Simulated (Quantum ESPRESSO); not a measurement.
# Simulated XPS, UPS and emission spectra of MnO2, part 22 of 28

What would valence photoemission of MnO2 look like, and what sets its shape?

Quantum ESPRESSO 7.5; DFT, PBE, plane waves, ultrasoft GBRV pseudopotentials, scalar-relativistic (the session's first sound run).

So far, absolute magnetization (μB): step 2 (the base run: self-consistent run) 6.19; step 6 (with a Hubbard U: self-consistent run) 6.87; step 10 (antiparallel moments: self-consistent run) 6.43; step 12 (with PBEsol: self-consistent run) 6.19; step 20 (another Hubbard U: self-consistent run) 8.26.

## 23. Another Hubbard U: bands

Level of this step: DFT, PBE+U, plane waves, ultrasoft GBRV pseudopotentials, scalar-relativistic (Quantum ESPRESSO).

The bands are solved at chosen points on the fixed potential.

bands.in

```
&control
  calculation = 'bands'
  prefix = 'pes'
  outdir = './tmp'
  pseudo_dir = './pp'
  verbosity = 'high'
/
&system
  ibrav = 0
  nat = 6
  ntyp = 2
  ecutwfc = 40.0
  ecutrho = 200.0
  occupations = 'smearing'
  nbnd = 45
  smearing = 'fd'
  degauss = 0.00147
  nspin = 2
  starting_magnetization(1) = 0.267
/
&electrons
  conv_thr = 3.6e-08
  mixing_beta = 0.3
  electron_maxstep = 120
  diago_full_acc = .true.
/
ATOMIC_SPECIES
Mn 54.9380 mn_pbe_v1.5.uspp.F.UPF
O 15.9990 o_pbe_v1.2.uspp.F.UPF
CELL_PARAMETERS angstrom
 4.398300000 0.000000000 0.000000000
 0.000000000 4.398300000 0.000000000
 0.000000000 0.000000000 2.873000000
ATOMIC_POSITIONS crystal
Mn 0.500000000 0.500000000 0.500000000
Mn 0.000000000 0.000000000 0.000000000
O 0.805150000 0.194850000 0.500000000
O 0.694850000 0.694850000 0.000000000
O 0.194850000 0.805150000 0.500000000
O 0.305150000 0.305150000 0.000000000
K_POINTS crystal
93
 0.00000000 0.00000000 0.00000000 1
 0.00000000 0.05000000 0.00000000 1
 0.00000000 0.10000000 0.00000000 1
 0.00000000 0.15000000 0.00000000 1
 0.00000000 0.20000000 0.00000000 1
 0.00000000 0.25000000 0.00000000 1
 ! [... 85 more points ...]
 0.50000000 0.50000000 0.45000000 1
 0.50000000 0.50000000 0.50000000 1
HUBBARD (ortho-atomic)
U Mn-3d 7.0
```

Command:

```sh
$ OMP_NUM_THREADS=1 mpirun -n 4 pw.x -nk 4 -in bands.in > bands.out
```

The program printed:

```text
[banner, memory and clock lines left out]
Program PWSCF v.7.5 starts

          URL

     Atomic positions and unit cell read from directory:
     ./tmp/pes.save/

     Message from routine setup:
     using ibrav=0 with symmetry is DISCOURAGED, use correct ibrav instead

     G-vector sticks info

     bravais-lattice index     =            0
     lattice parameter (alat)  =       8.3116  a.u.
     unit-cell volume          =     375.0610 (a.u.)^3
     number of atoms/cell      =            6
     number of atomic types    =            2
     number of electrons       =        54.00
     number of Kohn-Sham states=           45
     kinetic-energy cutoff     =      40.0000  Ry
     charge density cutoff     =     200.0000  Ry
     Exchange-correlation= SLA  PW   PBE  PBE
                           (   1   4   3   4   0   0   0)
     Hubbard projectors: ortho-atomic
     Hubbard parameters of DFT+U (Dudarev formulation) in eV:
     U(Mn-3d) =  7.0000

     Internal variables: lda_plus_u =T, lda_plus_u_kind = 0

     Internal variables: orbital_resolved =F, hub_pot_fix =F, apply_U = F

     celldm(1)=   8.311582  celldm(2)=   0.000000  celldm(3)=   0.000000
     celldm(4)=   0.000000  celldm(5)=   0.000000  celldm(6)=   0.000000

     crystal axes: (cart. coord. in units of alat)
               a(1) = (   1.000000   0.000000   0.000000 )
               a(2) = (   0.000000   1.000000   0.000000 )
               a(3) = (   0.000000   0.000000   0.653207 )

     reciprocal axes: (cart. coord. in units 2 pi/alat)
               b(1) = (  1.000000  0.000000  0.000000 )
               b(2) = (  0.000000  1.000000  0.000000 )
               b(3) = (  0.000000  0.000000  1.530908 )

     PseudoPot. # 1 for Mn read from file:
     ./pp/mn_pbe_v1.5.uspp.F.UPF
     Pseudo is Ultrasoft + core correction, Zval = 15.0
     Generated by new atomic code, or converted to UPF format
     Using radial grid of  859 points,  6 beta functions with:
                l(1) =   0
                l(2) =   0
                l(3) =   1
                l(4) =   1
                l(5) =   2
                l(6) =   2
     Q(r) pseudized with  8 coefficients,  rinner =    0.950   0.950   0.950
                                                       0.950   0.950

     PseudoPot. # 2 for O  read from file:
     ./pp/o_pbe_v1.2.uspp.F.UPF
     Pseudo is Ultrasoft + core correction, Zval =  6.0
     Generated by new atomic code, or converted to UPF format
     Using radial grid of  737 points,  5 beta functions with:
                l(1) =   0
                l(2) =   0
                l(3) =   1
                l(4) =   1
                l(5) =   2
     Q(r) pseudized with  8 coefficients,  rinner =    0.900   0.900   0.900
                                                       0.900   0.900

     atomic species   valence    mass     pseudopotential
     Mn               15.00    54.93800     Mn( 1.00)
     O                 6.00    15.99900     O ( 1.00)

     Starting magnetic structure
     atomic species   magnetization
     Mn              0.267
     O               0.000

     16 Sym. Ops., with inversion, found ( 8 have fractional translation)

                                    s                        frac. trans.

      isym =  1     identity

 cryst.   s( 1) = (     1          0          0      )
                  (     0          1          0      )
                  (     0          0          1      )

 cart.    s( 1) = (  1.0000000  0.0000000  0.0000000 )
                  (  0.0000000  1.0000000  0.0000000 )
                  (  0.0000000  0.0000000  1.0000000 )

      isym =  2     180 deg rotation - cart. axis [0,0,1]

 cryst.   s( 2) = (    -1          0          0      )
                  (     0         -1          0      )
                  (     0          0          1      )

 cart.    s( 2) = ( -1.0000000  0.0000000  0.0000000 )
                  (  0.0000000 -1.0000000  0.0000000 )
                  (  0.0000000  0.0000000  1.0000000 )

      isym =  3     180 deg rotation - cart. axis [0,1,0]

 cryst.   s( 3) = (    -1          0          0      )    f =(  0.5000000 )
                  (     0          1          0      )       (  0.5000000 )
                  (     0          0         -1      )       (  0.5000000 )

 cart.    s( 3) = ( -1.0000000  0.0000000  0.0000000 )    f =(  0.5000000 )
                  (  0.0000000  1.0000000  0.0000000 )       (  0.5000000 )
                  (  0.0000000  0.0000000 -1.0000000 )       (  0.3266035 )

      isym =  4     180 deg rotation - cart. axis [1,0,0]

 cryst.   s( 4) = (     1          0          0      )    f =(  0.5000000 )
                  (     0         -1          0      )       (  0.5000000 )
                  (     0          0         -1      )       (  0.5000000 )

 cart.    s( 4) = (  1.0000000  0.0000000  0.0000000 )    f =(  0.5000000 )
                  (  0.0000000 -1.0000000  0.0000000 )       (  0.5000000 )
                  (  0.0000000  0.0000000 -1.0000000 )       (  0.3266035 )

      isym =  5     180 deg rotation - cart. axis [1,1,0]

 cryst.   s( 5) = (     0          1          0      )
                  (     1          0          0      )
                  (     0          0         -1      )

 cart.    s( 5) = (  0.0000000  1.0000000  0.0000000 )
                  (  1.0000000  0.0000000  0.0000000 )
                  (  0.0000000  0.0000000 -1.0000000 )

      isym =  6     180 deg rotation - cart. axis [1,-1,0]

 cryst.   s( 6) = (     0         -1          0      )
                  (    -1          0          0      )
                  (     0          0         -1      )

 cart.    s( 6) = (  0.0000000 -1.0000000  0.0000000 )
                  ( -1.0000000  0.0000000  0.0000000 )
                  (  0.0000000  0.0000000 -1.0000000 )

      isym =  7      90 deg rotation - cart. axis [0,0,-1]

 cryst.   s( 7) = (     0         -1          0      )    f =(  0.5000000 )
                  (     1          0          0      )       (  0.5000000 )
                  (     0          0          1      )       (  0.5000000 )

 cart.    s( 7) = (  0.0000000  1.0000000  0.0000000 )    f =(  0.5000000 )
                  ( -1.0000000  0.0000000  0.0000000 )       (  0.5000000 )
                  (  0.0000000  0.0000000  1.0000000 )       (  0.3266035 )

      isym =  8      90 deg rotation - cart. axis [0,0,1]

 cryst.   s( 8) = (     0          1          0      )    f =(  0.5000000 )
                  (    -1          0          0      )       (  0.5000000 )
                  (     0          0          1      )       (  0.5000000 )

 cart.    s( 8) = (  0.0000000 -1.0000000  0.0000000 )    f =(  0.5000000 )
[...]
Dynamical RAM for      wfcinit/wfcrot:       2.25 MB

     Dynamical RAM for           addusdens:      13.51 MB

     Check: negative core charge=   -0.000050
     Generating pointlists ...
     new r_m :   0.1763 (alat units)  1.4651 (a.u.) for type    1
     new r_m :   0.1763 (alat units)  1.4651 (a.u.) for type    2

     The potential is recalculated from file :
     ./tmp/pes.save/charge-density

     negative rho (up, down):  0.000E+00 1.272E-03

     HUBBARD ENERGY =    0.5391  (Ry)

     STARTING HUBBARD OCCUPATIONS:

     =================== HUBBARD OCCUPATIONS ===================
     ------------------------ ATOM    1 ------------------------
     Tr[ns(  1)] (up, down, total) =   4.25438  0.69603  4.95041
     Atomic magnetic moment for atom   1 =   3.55835
     SPIN  1
     eigenvalues:
       0.637  0.642  0.988  0.993  0.995
     eigenvectors (columns):
       0.000  0.540 -0.842 -0.000 -0.000
      -0.707  0.000  0.000 -0.707  0.000
      -0.707  0.000 -0.000  0.707 -0.000
       0.000  0.000  0.000 -0.000 -1.000
       0.000  0.842  0.540  0.000  0.000
     occupation matrix ns (before diag.):
       0.887 -0.000 -0.000  0.000 -0.158
      -0.000  0.815 -0.178  0.000  0.000
      -0.000 -0.178  0.815  0.000  0.000
       0.000  0.000  0.000  0.995 -0.000
      -0.158  0.000  0.000 -0.000  0.743
     SPIN  2
     eigenvalues:
       0.053  0.078  0.079  0.232  0.254
     eigenvectors (columns):
      -0.829 -0.000  0.000  0.559 -0.000
      -0.000 -0.707 -0.000 -0.000 -0.707
      -0.000  0.707  0.000 -0.000 -0.707
       0.000 -0.000  1.000 -0.000 -0.000
[...]
occupation matrix ns (before diag.):
[...]
------------------------ ATOM    2 ------------------------
     Tr[ns(  2)] (up, down, total) =   4.25438  0.69603  4.95041
     Atomic magnetic moment for atom   2 =   3.55835
     SPIN  1
     eigenvalues:
[...]
eigenvectors (columns):
[...]
occupation matrix ns (before diag.):
[...]
SPIN  2
     eigenvalues:
[...]
eigenvectors (columns):
[...]
occupation matrix ns (before diag.):
[...]
Number of occupied Hubbard levels =    9.9008

     Atomic wfc used for Hubbard projectors are orthogonalized

     Starting wfcs are   42 randomized atomic wfcs +    3 random wfcs

     Band Structure Calculation
     Davidson diagonalization with overlap

     Computing kpt #:     1  of    47 on this pool

     Computing kpt #:     2  of    47 on this pool

     Computing kpt #:     3  of    47 on this pool

     Computing kpt #:     4  of    47 on this pool

     Computing kpt #:     5  of    47 on this pool

     Computing kpt #:     6  of    47 on this pool

     Computing kpt #:     7  of    47 on this pool

     Computing kpt #:     8  of    47 on this pool

     Computing kpt #:     9  of    47 on this pool

     Computing kpt #:    10  of    47 on this pool

     Computing kpt #:    11  of    47 on this pool

     Computing kpt #:    12  of    47 on this pool

     Computing kpt #:    13  of    47 on this pool

     Computing kpt #:    14  of    47 on this pool

     Computing kpt #:    15  of    47 on this pool

     Computing kpt #:    16  of    47 on this pool

[...]
Computing kpt #:    40  of    47 on this pool

     Computing kpt #:    41  of    47 on this pool

     Computing kpt #:    42  of    47 on this pool

     Computing kpt #:    43  of    47 on this pool

     Computing kpt #:    44  of    47 on this pool

     Computing kpt #:    45  of    47 on this pool

     Computing kpt #:    46  of    47 on this pool

     Computing kpt #:    47  of    47 on this pool

     ethr =  6.67E-11,  avg # of iterations = 26.8

     End of band structure calculation

 ------ SPIN UP ------------

          k = 0.0000 0.0000 0.0000 (  1583 PWs)   bands (ev):

   -71.8204 -71.8181 -40.4950 -40.4873 -40.4873 -40.4867 -40.4583 -40.4583
    -8.8224  -7.0711  -6.4445  -6.4445   1.4498   2.0102   2.0885   3.6753
     3.6753   4.2390   4.9268   4.9268   5.0134   6.1815   7.1213   7.1213
     7.6745   9.2020   9.2966   9.6015  10.1482  10.1482  10.7191  13.1207
    13.1207  13.7002  18.6397  21.8425  21.8425  24.2192  25.8406  25.9952
[...]
k = 0.0000 0.0500 0.0000 (  1597 PWs)   bands (ev):

   -71.8204 -71.8182 -40.4950 -40.4872 -40.4872 -40.4867 -40.4584 -40.4584
    -8.8124  -7.0773  -6.4534  -6.4466   1.4639   2.0158   2.1037   3.6796
     3.6814   4.2272   4.9125   4.9177   5.0136   6.1734   7.1091   7.1236
     7.6965   9.1969   9.2639   9.5987  10.1187  10.2191  10.7071  13.1143
    13.1172  13.6911  18.6778  21.8479  21.8540  24.2195  25.8339  26.0168
[...]
k = 0.0000 0.1000 0.0000 (  1601 PWs)   bands (ev):

   -71.8203 -71.8182 -40.4948 -40.4869 -40.4869 -40.4869 -40.4588 -40.4588
    -8.7827  -7.0970  -6.4780  -6.4526   1.5045   2.0319   2.1494   3.6924
     3.6997   4.1923   4.8710   4.8909   5.0148   6.1484   7.0751   7.1297
     7.7606   9.1443   9.2359   9.5896  10.0334  10.3980  10.6716  13.0959
    13.1067  13.6633  18.7896  21.8617  21.8898  24.2185  25.8158  26.0788
[...]
k = 0.0000 0.1500 0.0000 (  1603 PWs)   bands (ev):

   -71.8203 -71.8183 -40.4945 -40.4871 -40.4863 -40.4863 -40.4595 -40.4594
[...]
k = 0.0000 0.2000 0.0000 (  1599 PWs)   bands (ev):

[...]
k = 0.0000 0.2500 0.0000 (  1595 PWs)   bands (ev):

[...]
k = 0.0000 0.3000 0.0000 (  1619 PWs)   bands (ev):

[...]
k = 0.0000 0.3500 0.0000 (  1611 PWs)   bands (ev):

[...]
k = 0.0000 0.4000 0.0000 (  1616 PWs)   bands (ev):

[...]
k = 0.0000 0.4500 0.0000 (  1620 PWs)   bands (ev):

[...]
k = 0.0000 0.5000 0.0000 (  1628 PWs)   bands (ev):

[...]
k = 0.0500 0.5000 0.0000 (  1630 PWs)   bands (ev):

[...]
k = 0.1000 0.5000 0.0000 (  1616 PWs)   bands (ev):

[...]
k = 0.1500 0.5000 0.0000 (  1612 PWs)   bands (ev):

[...]
k = 0.2000 0.5000 0.0000 (  1620 PWs)   bands (ev):

[...]
k = 0.2500 0.5000 0.0000 (  1618 PWs)   bands (ev):

[...]
26.6022  26.8596  27.6796  27.6796  28.9207

          k = 0.0000 0.0000 0.7655 (  1602 PWs)   bands (ev):

[...]
26.7107  26.7107  27.6008  27.6008  29.3925

          k = 0.0000 0.0500 0.7655 (  1604 PWs)   bands (ev):

[...]
26.7020  26.7020  27.6347  27.6347  29.3536

          k = 0.0000 0.1000 0.7655 (  1600 PWs)   bands (ev):

[...]
26.6918  26.6918  27.7120  27.7120  29.2461

          k = 0.0000 0.1500 0.7655 (  1596 PWs)   bands (ev):

[...]
26.6991  26.6991  27.7859  27.7859  29.0920

          k = 0.0000 0.2000 0.7655 (  1600 PWs)   bands (ev):

[...]
26.7248  26.7248  27.8174  27.8174  28.9160

          k = 0.0000 0.2500 0.7655 (  1612 PWs)   bands (ev):

[...]
3.9021   3.9021   4.4156   4.4156   5.7983   5.7983   6.4576   6.4576
     7.2758   7.2758   9.2861   9.2861  10.1142  10.1142  10.4393  10.4393
    13.0221  13.0221  23.3619  23.3619  25.5572  25.5572  26.3916  26.3916
    26.7632  26.7632  27.7893  27.7893  28.7337

          k = 0.0000 0.3000 0.7655 (  1602 PWs)   bands (ev):

   -71.8109 -71.8109 -40.5966 -40.5966 -40.4646 -40.4646 -40.4570 -40.4570
    -7.1171  -7.1171  -6.7948  -6.7948   2.2129   2.2129   3.7960   3.7960
     3.9865   3.9865   4.3882   4.3882   5.8206   5.8206   6.4665   6.4665
     7.2010   7.2010   9.3104   9.3104  10.0641  10.0641  10.3276  10.3276
    13.2362  13.2362  23.3329  23.3329  25.3836  25.3836  26.5406  26.5406
    26.8089  26.8089  27.7099  27.7099  28.5484

          k = 0.0000 0.3500 0.7655 (  1592 PWs)   bands (ev):

[... further rows ...]
```

The job ended after 32 s (4 MPI ranks of Arm Neoverse V2, shared host).

Electronic bands along the path, in eV, zero at the Fermi level; # counts the bands kept:

```
    point  up #17  up #18  up #19  up #20  down #9  down #10  down #11  down #12
        Γ   -0.17   -0.17    0.40    2.80    -1.32     -0.61     -0.61      0.11
  halfway   -0.77    0.12    0.87    2.68    -1.62     -1.49     -0.85     -0.18
        X   -0.49   -0.49    2.24    2.24    -2.27     -2.27     -0.76     -0.76
  halfway   -0.14   -0.14    1.73    1.73    -2.22     -2.22     -1.07     -1.07
        M    0.05    0.05    1.08    1.08    -1.78     -1.78     -1.58     -1.58
  halfway   -0.10    0.08    0.68    2.60    -1.87     -1.79     -1.07     -0.44
        Γ   -0.17   -0.17    0.40    2.80    -1.32     -0.61     -0.61      0.11
  halfway   -0.34   -0.24    0.11    1.88    -2.67     -1.41     -1.41     -0.48
        Z   -0.19   -0.19    0.99    0.99    -2.29     -2.29     -1.70     -1.70
  halfway   -0.21   -0.21    0.12    0.12    -1.94     -1.94     -1.62     -1.62
        R   -0.54   -0.54   -0.07   -0.07    -1.97     -1.97     -1.19     -1.19
  halfway   -0.18   -0.18    0.36    0.36    -1.51     -1.51     -1.06     -1.06
        A   -0.24   -0.24    1.66    1.66    -1.15     -1.15     -0.93     -0.93
  halfway   -0.51   -0.30   -0.04    1.59    -1.74     -1.59     -1.55     -1.28
        Z   -0.19   -0.19    0.99    0.99    -2.29     -2.29     -1.70     -1.70
jump to X   -0.49   -0.49    2.24    2.24    -2.27     -2.27     -0.76     -0.76
  halfway   -0.31   -0.31    0.86    0.86    -2.11     -2.11     -0.88     -0.88
        R   -0.54   -0.54   -0.07   -0.07    -1.97     -1.97     -1.19     -1.19
jump to M    0.05    0.05    1.08    1.08    -1.78     -1.78     -1.58     -1.58
  halfway   -0.20   -0.20    1.71    1.71    -1.74     -1.74     -1.49     -1.49
        A   -0.24   -0.24    1.66    1.66    -1.15     -1.15     -0.93     -0.93
```

Of the bands kept, 5 cross the Fermi level on this path, both spins counted.

(Part 22 of 28 ends here.)

[Logs are printed without paths, hosts, clocks, repeated set-up lines and the standing remarks that a program may print on its own settings, such as how far it seeks lower states.]

[Hosts, paths, dates, database ids (printed as entryN), source tags and the programs' standing remarks are cut or masked in the printed files.]

[Maps of the electrostatic potential energy from the unnamed code leave out the sawtooth potential of an applied field or a dipole correction, so their vacuum need not be flat; work functions include it.]

[Peak lists hold at most the 14 tallest peaks of each spectrum; further lines can be left out.]
